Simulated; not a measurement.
# NaCSeN (built on the sites of a database entry of NaCNO): phonon inputs changed, part 2 of 2

Which inputs matter for the phonons of NaCSeN (built on the sites of a database entry of NaCNO), and which break the run?

DFT PBEsol, scalar-relativistic, plane waves, PAW.

So far. Step 2 (Zone-centre response): Before it was imposed, the acoustic sum rule was missed by 2.4e-4 eV/Å² and the charge sum rule by 0.0015 e. Small misses are needed for a sound result but don't prove that mesh and cutoff are converged. The lowest optical mode is real, 47.3 cm⁻¹.

The structure was built from a prototype and need not be the compound's stable phase.

## Step 3: Response at finite wavevector

Stability and thermal properties need the whole zone. Linear response on a 3×3×3 q mesh gives force constants as far as a supercell of that size would, and the tensors from the zone-centre run are typed in so that the long-range dipole term is interpolated apart.

Contents of input.yaml:

```yaml
crystal:
  lattice:
    - [2.1062654337, 1.2160529151, 5.627016546]
    - [-2.1062654337, 1.2160529151, 5.627016546]
    - [0.0, -2.4321058303, 5.627016546]
  atoms:
    - { symbol: Na, position: [0.522886027, 0.522886027, 0.522886027] }
    - { symbol: C, position: [-0.0156782734, -0.0156782734, -0.0156782734] }
    - { symbol: "N", position: [0.9138691333, 0.9138691333, 0.9138691333] }
    - { symbol: Se, position: [0.0889231133, 0.0889231133, 0.0889231133] }
kpoints:
  mp_grid: { grid: [6, 6, 6] }
hamiltonian:
  xc: pbesol
scf:
  occupations: { method: fixed }
output:
  eigenvalues: true
phonons:
  method: dfpt
  qmesh: [3, 3, 3]
  temperatures: { t_max: 1000, t_step: 50 }
  qpath:
    path:
      - [[0.0, 0.0, 0.0], [-0.5, -0.5, -0.5], [-0.5, -0.19780227, -0.80219773]]
      - [[-0.19780227, 0.19780227, -0.5], [0.0, 0.0, -0.5], [0.0, 0.0, 0.0], [0.0, 0.34890114, -0.34890114]]
      - [[-0.34890114, 0.0, -0.65109886], [-0.5, 0.0, -0.5], [0.0, 0.0, 0.0]]
    npoints: 10
  non_analytic_term:
    high_frequency_dielectric_tensor: [[2.4636, 0.0, 0.0], [0.0, 2.4636, 0.0], [0.0, 0.0, 3.9348]]
    born_effective_charges:
      - { species: Na, tensor: [[1.1066, 0.0, 0.0], [0.0, 1.1066, 0.0], [0.0, 0.0, 1.5445]] }
      - { species: C, tensor: [[-0.2745, 0.0, 0.0], [0.0, -0.2745, 0.0], [0.0, 0.0, 2.561]] }
      - { species: "N", tensor: [[-0.5862, 0.0, 0.0], [0.0, -0.5862, 0.0], [0.0, 0.0, -2.6128]] }
      - { species: Se, tensor: [[-0.2459, 0.0, 0.0], [0.0, -0.2459, 0.0], [0.0, 0.0, -1.4927]] }
    source: "zone-centre run at this cell"
```

The run is started by

```sh
$ dft run input.yaml --threads 4 --pin off --max-ram 14336MiB --backend cpu --events-out ev --progress --plain --runs-dir out
```

Numbers of over 12 decimals in the logs are rounded to 6 here.

What it wrote:

```text
Warning: phonons: the dynamical matrix that this run interpolates holds no multipole term above the dipole-dipole one, and a site of this crystal is no centre of inversion, so its interpolated transverse optical and acoustic branches and sound speeds can stay off near Gamma, and the density of states and the thermodynamics with them. What a run solves at a wave vector of phonons.qpoints, Gamma apart, where the deck admits one, is free of this, and under fd what a larger phonons.supercell samples
[...]
Crystal: 4 atoms, lattice volume = 86.476 Å³
Basis set: ecut = 420 eV, 1687 PW (Γ), exchange–correlation on 90×90×90 points (8 copies of the dense FFT grid, shifted against one another)
Bands: 21, of which v1, the nominal top of the filled ones, is band 17 counted from 1 (16 counted from 0)
Symmetry: 6 space group operations
k-points: 32 of 216 (time reversal used)
[...]
SCF iter   1: F=—  HF=-7525.725780 eV  |F-HF|=—  |Δ(HF+E_count)|=         —  Δρ=3.46e-3  dr2=8.19e-3  ethr=1.77e-3  ⟨swp⟩=5.0  Hψ=2731  notcnv=0  defer=58
[...]
SCF iter  11: F=-7525.725642 eV  HF=-7525.725642 eV  |F-HF|=1.09e-11  |Δ(HF+E_count)|=  7.19e-11  Δρ=7.41e-8  dr2=5.34e-12  ethr=1.00e-12  ⟨swp⟩=7.9  Hψ=3781  notcnv=0
SCF 1 converged in 11 iterations: F = -7525.725642 eV  dr2 = 5.34e-12
[...]
NSCF: frozen V_eff on 32 k-points
[...]
DFPT response loops at q = (0, 0, 0) (fractional): preconditioner auto → none (the input reference at scf.mixing.eps_inf says where Resta's filter doesn't serve); β = 0.50; Broyden in place of MSR1
[...]
SCF converged after 11 iterations
Free energy (F): -7525.725642 eV
[...]
Internal energy: -7525.725642 eV  (E = F + TS)
E sigma→0 (E₀):  -7525.725642 eV
Fermi energy:    2.428754 eV
[...]
--- Band table (eV; the first three rows and the last of 32) ---
  k-point 0: bands = [... 13 lower, -1.5449, -1.3878, 2.1557, 2.1557, 5.5104, 7.2419, 7.4115, 7.4115]
  k-point 1: bands = [... 13 lower, -1.5749, -1.4415, 1.7759, 2.0454, 5.7810, 7.0502, 7.4209, 7.8095]
  k-point 2: bands = [... 13 lower, -1.6342, -1.5598, 1.2208, 1.8413, 5.8075, 6.9725, 7.4330, 8.5885]
  k-point 31: bands = [... 13 lower, -1.6011, -1.6011, 2.4288, 2.4288, 6.3784, 6.8773, 6.8773, 7.8015]
--- Phonons (Γ-DFPT): 8 representative perturbations + reference (Σ response iterations 28) ---
  ASR residual: 6.300e-5 → 0.000e0 eV/Å²; symmetrization residual: 2.004e-6 eV/Å²
  ASR residual per site (eV/Å²): 6.30e-5 1.41e-5 3.73e-5 8.85e-6
[...]
--- Phonons (arbitrary-q DFPT): 6 irreducible q on the 3×3×3 mesh ---
  q = [0.0000, 0.0000, 0.0000] (star 1, of the zone-centre solve; hermiticity 3.52e-8, symmetrization 3.50e-12): -0.00 -0.00 -0.00 47.28 47.28 127.91 139.09 139.09 423.34 423.34 620.47 2019.41
  q = [0.0000, 0.0000, 0.3333] (star 6, 12 solved perturbations on 126 of 216 k-point pairs; hermiticity 5.86e-8, symmetrization 1.04e-14): -28.97 33.84 58.97 63.05 110.36 128.65 141.57 184.60 425.19 425.93 616.74 2003.84
  q = [0.0000, 0.3333, 0.3333] (star 6, 8 solved perturbations in 1368 linear systems a pass and spin channel, the states on 216 of 216 k-point pairs; hermiticity 6.40e-8, symmetrization 3.51e-11): 17.90 39.33 49.58 88.81 104.93 126.51 141.43 165.05 417.79 430.53 615.80 2009.58
[...]
sum rule: each row above includes the acoustic sum rule's correction from the zone centre's row sums; it moved no ω² by more than (0.86 cm⁻¹)²
  mesh force constants: q→R imaginary residual 0.00e0; ASR residual 6.300e-5 → 0.000e0 eV/Å²; symmetrization residual 4.129e-14 eV/Å²
  interpolated dispersion: 74 rows × 12 modes
  density of states and harmonic sums: on the 18×18×18 q-mesh, interpolated from the force constants of a 3×3×3 supercell (with the dipole–dipole term of supplied tensors)
  largest difference from the sums on the solved wave vectors: F 1.10e-1 eV, S 1.37e-4 and C_V 2.72e-5 eV/K
  zero-point energy: 0.261194 eV/cell   skipped modes (ω ≤ 0): 267, of them read as no rigid motion or as one in doubt: 264 (3.870e-1 modes/cell left out, lowest -31.79 cm⁻¹)   left out of the sums: 3.23e-2 of the cell's modes: C_V's classical limit lies that fraction below 3 k_B per atom; for a crystal, a wire or a layer, F and S can be off by more, and a phonons.interpolated_qmesh denser along its periods is the remedy for the sampling
```

Wall time 6.9 min (4 threads of Arm Neoverse V2, shared host); peak memory 1.3 GiB; 27 min of CPU time.

This step gave:

```
sum-rule residual before enforcement                    : 6.30e-5 eV/Å²
lowest frequency on the path                            : -29.94 cm⁻¹
highest frequency on the path or at a solved wavevector : 2056 cm⁻¹
lowest mode on the q mesh (acoustic modes at Γ apart)   : -28.97 cm⁻¹
```

Frequencies (cm⁻¹) solved at each irreducible wavevector; negative means imaginary. Frequencies by wavevector, by row:

```tsv
q in reciprocal lattice units	star	mode 1	mode 2	mode 3	mode 4	mode 10	mode 11	mode 12
0 0 0	1	0	0	0	47.3	423.3	620.5	2019
0 0 0.3333	6	-29	33.8	59	63	425.9	616.7	2004
0 0.3333 0.3333	6	17.9	39.3	49.6	88.8	430.5	615.8	2010
0 0.3333 -0.3333	6	36.8	46.8	55.7	98.8	429.9	614.2	1997
0.3333 0.3333 0.3333	2	-18.8	-18.8	70	70	417.8	618.8	2055
0.3333 0.3333 -0.3333	6	-9.8	47.3	75.9	81.6	424.9	615.1	2015
```

Symmetry leaves 6 wavevectors to solve. The lowest mode among them, the acoustic zeros apart, lies at q = (0, 0, 0.333) and is imaginary, 29.0i cm⁻¹, so the energy falls along it.

## Step 4: Test: Raman on, field off

The change under test: Raman on, field off. Against the base run the input also has no q mesh and a cap on SCF iterations.

input.yaml, the sections that differ from step 3:

```yaml
scf:
  occupations: { method: fixed }
  max_iter: 80
phonons:
  method: dfpt
  dielectric: false
  raman: true
# crystal, kpoints, hamiltonian, output: as in step 3
```

What it wrote:

```text
Error: invalid value for `phonons.raman`: set without dielectric: true under method: dfpt — Raman tensors are formed of the response to a field; remove raman, or set dielectric: true
```

Run time: 0.02 s. Hardware: 4 threads; peak memory 0.03 GiB.

The input was rejected at the start.

The program's message: “Error: invalid value for `phonons.raman`: set without dielectric: true under method: dfpt — Raman tensors are formed of the response to a field; remove raman, or set dielectric: true”

The fault put into the input: Raman tensors without the field response.

## Step 5: Test: Methfessel-Paxton smearing 0.05 eV

The change under test: Methfessel-Paxton smearing 0.05 eV. Smearing changes how the states near the Fermi level or the gap screen a displacement. Against the base run the input also has a 2×2×2 q mesh and no typed dielectric and Born tensors.

input.yaml, the sections that differ from step 4:

```yaml
scf:
  occupations: { method: methfessel_paxton, width: 0.05 }
phonons:
  method: dfpt
  qmesh: [2, 2, 2]
  temperatures: { t_max: 1000, t_step: 50 }
  qpath:
    path:
      - [[0.0, 0.0, 0.0], [-0.5, -0.5, -0.5], [-0.5, -0.19780227, -0.80219773]]
      - [[-0.19780227, 0.19780227, -0.5], [0.0, 0.0, -0.5], [0.0, 0.0, 0.0], [0.0, 0.34890114, -0.34890114]]
      - [[-0.34890114, 0.0, -0.65109886], [-0.5, 0.0, -0.5], [0.0, 0.0, 0.0]]
    npoints: 10
# crystal, kpoints, hamiltonian, output: as in step 4
```

What it wrote:

```text
[...]
Crystal: 4 atoms, lattice volume = 86.476 Å³
Basis set: ecut = 420 eV, 1687 PW (Γ), exchange–correlation on 90×90×90 points (8 copies of the dense FFT grid, shifted against one another)
Bands: 21, of which v1, the nominal top of the filled ones, is band 17 counted from 1 (16 counted from 0)
Symmetry: 6 space group operations
k-points: 32 of 216 (time reversal used)
[...]
SCF iter   1: F=—  HF=-7525.725754 eV  |F-HF|=—  |Δ(HF+E_count)|=         —  Δρ=3.46e-3  dr2=8.17e-3  ethr=1.77e-3  ⟨swp⟩=6.0  Hψ=3190  notcnv=0
[...]
SCF iter  11: F=-7525.725642 eV  HF=-7525.725642 eV  |F-HF|=1.82e-12  |Δ(HF+E_count)|=  5.82e-11  S|Δr|=    0.00e0  Δρ=7.17e-8  dr2=4.72e-12  ethr=1.00e-12  ⟨swp⟩=6.0  Hψ=3153  notcnv=0
SCF 1 converged in 11 iterations: F = -7525.725642 eV  dr2 = 4.72e-12
[...]
iter 1 solved again at ethr=2.09e-7 eV; its pass at ethr=3.10e-3 eV (dr2=7.11e-5 eV) is discarded
SCF iter   1: F=—  HF=-7525.725635 eV  |F-HF|=—  |Δ(HF+E_count)|=         —  Δρ=1.89e-6  dr2=2.40e-9  ethr=2.09e-7  ⟨swp⟩=3.1  Hψ=4753  notcnv=0
eigensolver tolerance schedule: the retry pair's looser diagonalisation over-reported the residual by 29671.65 of it (diagonalisation noise at an unbounded share of the residual, at the tolerance the schedule requests for it); recorded, not acted on — ethr = c·dr2/N_el stays at c = 1.0e-1
[...]
SCF iter   2: F=—  HF=-7525.725642 eV  |F-HF|=—  |Δ(HF+E_count)|=   6.73e-6  S|Δr|=    0.00e0  Δρ=1.23e-6  dr2=9.00e-10  ethr=7.05e-12  ⟨swp⟩=4.0  Hψ=1665  notcnv=0
[...]
SCF iter   7: F=-7525.725642 eV  HF=-7525.725642 eV  |F-HF|=5.46e-12  |Δ(HF+E_count)|=  3.64e-12  S|Δr|=    0.00e0  Δρ=1.13e-7  dr2=8.58e-12  ethr=1.00e-12  ⟨swp⟩=2.0  Hψ=1344  notcnv=0
SCF 2 converged in 7 iterations: F = -7525.725642 eV  dr2 = 8.58e-12
k-points: 68 of 216 (irreducible under 2 space group operations, time reversal used)
[...]
SCF iter   3: F=-7525.725642 eV  HF=-7525.725642 eV  |F-HF|=8.28e-11  |Δ(HF+E_count)|=  9.37e-11  Δρ=4.31e-7  dr2=8.20e-11  ethr=1.00e-12  ⟨swp⟩=3.0  Hψ=4712  notcnv=0
SCF 3 converged in 3 iterations: F = -7525.725642 eV  dr2 = 8.20e-11
[...]
SCF converged after 11 iterations
Stability not checked: this state was not tested for a lower state beside it, because cold or Methfessel-Paxton smearing, or corrected tetrahedra, fill the levels in a way that the test cannot read (fill_not_monotonic; see scf.lower_state_search)
Free energy (F): -7525.725642 eV
[...]
Internal energy: -7525.725642 eV  (E = F + TS)
E sigma→0 (E₀):  -7525.725642 eV
Fermi energy:    3.969874 eV
Step filling:    the computed levels leave a gap of 3.0817 eV = 61.6 smearing widths at the electron count; against every level under it full and every level over it empty, smearing changes F+E_penalty+E_count by +0.00e0 meV and its σ→0 estimate by +0.00e0 meV
[...]
--- Band table (eV; the first three rows and the last of 32) ---
  k-point 0: bands = [... 13 lower, -1.5449, -1.3878, 2.1557, 2.1557, 5.5104, 7.2419, 7.4115, 7.4115]
  k-point 1: bands = [... 13 lower, -1.5749, -1.4415, 1.7759, 2.0454, 5.7810, 7.0502, 7.4209, 7.8095]
  k-point 2: bands = [... 13 lower, -1.6342, -1.5598, 1.2208, 1.8413, 5.8075, 6.9725, 7.4330, 8.5885]
  k-point 31: bands = [... 13 lower, -1.6011, -1.6011, 2.4288, 2.4288, 6.3784, 6.8773, 6.8773, 7.8015]
[...]
ASR residual: 7.397e-5 → 0.000e0 eV/Å²; symmetrization residual: 2.004e-6 eV/Å²
  ASR residual per site (eV/Å²): 7.40e-5 1.18e-5 4.06e-5 6.59e-6
[...]
Unit cell's response to a homogeneous field, on a k mesh of 6×6×6: 2 representative field directions (Σ response iterations 18)
  ε∞ (high-frequency dielectric tensor):
        2.461378     0.000000     0.000000
       -0.000000     2.461378    -0.000000
        0.000000    -0.000000     3.934763
  ε⁰ (static dielectric tensor): not given — the deck does not say what the cell's rigid motions are, and on a molecule in a box or a wire the rigid rotations would enter the sum over the modes at Γ. For a crystal or a slab, whose only rigid motions are the translations, set phonons.rigid_motions: translations.
  Born effective charges Z* (e; rows j = field, columns β = displacement):
    site 0:
         1.10679   -0.00000    0.00000
         0.00000    1.10679   -0.00000
         0.00000   -0.00000    1.54461
    site 1:
        -0.27472    0.00000    0.00000
         0.00000   -0.27472   -0.00000
         0.00000   -0.00000    2.56045
    site 2:
        -0.58647   -0.00000    0.00000
         0.00000   -0.58647    0.00000
         0.00000    0.00000   -2.61249
    site 3:
        -0.24561   -0.00000    0.00000
         0.00000   -0.24561    0.00000
         0.00000    0.00000   -1.49257
  Z* charge neutrality: 3.099e-5 e pre-enforcement
  k-mesh period / interband length: 25.3 Å / 1.38 Å = 18.29 at k = (-0.5000, -0.5000, -0.5000), direct gap 3.950 eV — 14 or more, which is no proof of convergence
  optical modes at Γ without the LO–TO term, one row a degenerate level:
      ω (cm⁻¹)  modes    IR ((D/Å)²/amu)
         47.28      2             0.6379
        127.91      1             3.1370
        139.09      2             3.2527
        423.34      2             0.0262
        620.47      1             0.0050
       2019.41      1            23.7373
  optical modes at Γ + LO–TO along q̂ = [1.0000, 0.0000, 0.0000]:
      ω (cm⁻¹)  modes    IR ((D/Å)²/amu)
         47.28      1             0.3190
         61.61      1             0.0723
        127.91      1             3.1370
        139.09      1             1.6263
        193.03      1             1.8692
        423.34      1             0.0131
        423.51      1             0.0169
        620.47      1             0.0050
       2019.41      1            23.7373
  optical modes at Γ + LO–TO along q̂ = [0.0000, 1.0000, 0.0000]:
      ω (cm⁻¹)  modes    IR ((D/Å)²/amu)
         47.28      1             0.3190
         61.61      1             0.0723
        127.91      1             3.1370
        139.09      1             1.6263
        193.03      1             1.8692
        423.34      1             0.0131
        423.51      1             0.0169
        620.47      1             0.0050
       2019.41      1            23.7373
  optical modes at Γ + LO–TO along q̂ = [0.0000, 0.0000, 1.0000]:
      ω (cm⁻¹)  modes    IR ((D/Å)²/amu)
         47.28      2             0.6379
        139.09      2             3.2527
        187.95      1             2.9172
        423.34      2             0.0262
        620.50      1             0.0051
       2056.09      1            23.9569
--- Phonons (arbitrary-q DFPT): 4 irreducible q on the 2×2×2 mesh ---
[...]
interpolated dispersion: 74 rows × 12 modes
[...]
```

Elapsed: 2.9 min, on 4 threads; peak memory 0.97 GiB; 11 min of CPU time.

Numbers from this step:

| Quantity | Value |
| --- | --- |
| sum-rule residual before enforcement | 7.40e-5 eV/Å² |
| miss of the charge sum rule | 3.10e-5 e |
| lowest frequency on the path | -31.85 cm⁻¹ |
| mean high-frequency dielectric constant | 2.953 |
| lowest mode on the q mesh (acoustic modes at Γ apart) | -31.85 cm⁻¹ |

Frequencies (cm⁻¹) solved at each irreducible wavevector; negative means imaginary. Frequencies by wavevector, by row:

```tsv
q in reciprocal lattice units	star	mode 1	mode 2	mode 3	mode 4	mode 10	mode 11	mode 12
0 0 0	1	0	0	0	47.3	423.3	620.5	2019
0 0 -0.5	3	-31.9	53.1	54.7	66.5	426.8	615.5	1998
0 -0.5 -0.5	3	17.8	45.9	48.5	99.4	433.4	614.1	2004
-0.5 -0.5 -0.5	1	-17.5	-17.5	74.2	74.2	415.9	618.2	2055
```

Without the LO-TO term. Patterns of degenerate modes are one choice out of their space. The modes at Γ (shares of kinetic energy by element, %):

```tsv
mode	frequency (cm⁻¹)	symmetry	Na %	C %	N %	Se %
1	0.0	acoustic	18	9	11	62
2	0.0	acoustic	18	9	11	62
3	0.0	acoustic	18	9	11	62
4	47.3	E	1	15	59	26
5	47.3	E	1	15	59	26
6	127.9	A1	82	1	2	15
7	139.1	E	81	4	4	10
8	139.1	E	81	4	4	10
9	423.3	E	0	72	26	2
10	423.3	E	0	72	26	2
11	620.5	A1	0	29	48	23
12	2019.4	A1	0	61	39	0
```

With Methfessel-Paxton smearing 0.05 eV the modes at Γ move by less than 0.1 cm⁻¹. The gap is many times the width, so the smearing changes the occupations by next to nothing.

## Step 6: What came out

| Quantity | Value |
| --- | --- |
| highest optical mode at the zone centre (no LO-TO term), base | 2019 cm⁻¹ |
| lowest optical zone-centre mode, base | 47.3 cm⁻¹ |
| highest optical mode at the zone centre (no LO-TO term), Methfessel-Paxton smearing 0.05 eV | 2019 cm⁻¹ |
| lowest optical zone-centre mode, Methfessel-Paxton smearing 0.05 eV | 47.3 cm⁻¹ |

What this shows: With Raman on, field off the run was refused at the start: Raman tensors without the field response. With Methfessel-Paxton smearing 0.05 eV the modes at Γ move by less than 0.1 cm⁻¹. The gap is many times the width, so the smearing changes the occupations by next to nothing. The base run itself has imaginary modes: it ran to its end, but the structure is not a minimum. The program warns that the interpolation holds no quadrupole term, so branches close to Γ can be off in this crystal. The starting cell was built on a prototype and not taken from a measurement, so the phase need not exist. These are harmonic frequencies at zero temperature: anharmonic shifts, linewidths and thermal expansion are left out.

[Logs are printed without paths, hosts, clocks, repeated set-up lines and the standing remarks that a program may print on its own settings, such as how far it seeks lower states.]

[Hosts, paths, dates, database ids (printed as entryN), source tags and the programs' standing remarks are cut or masked in the printed files.]
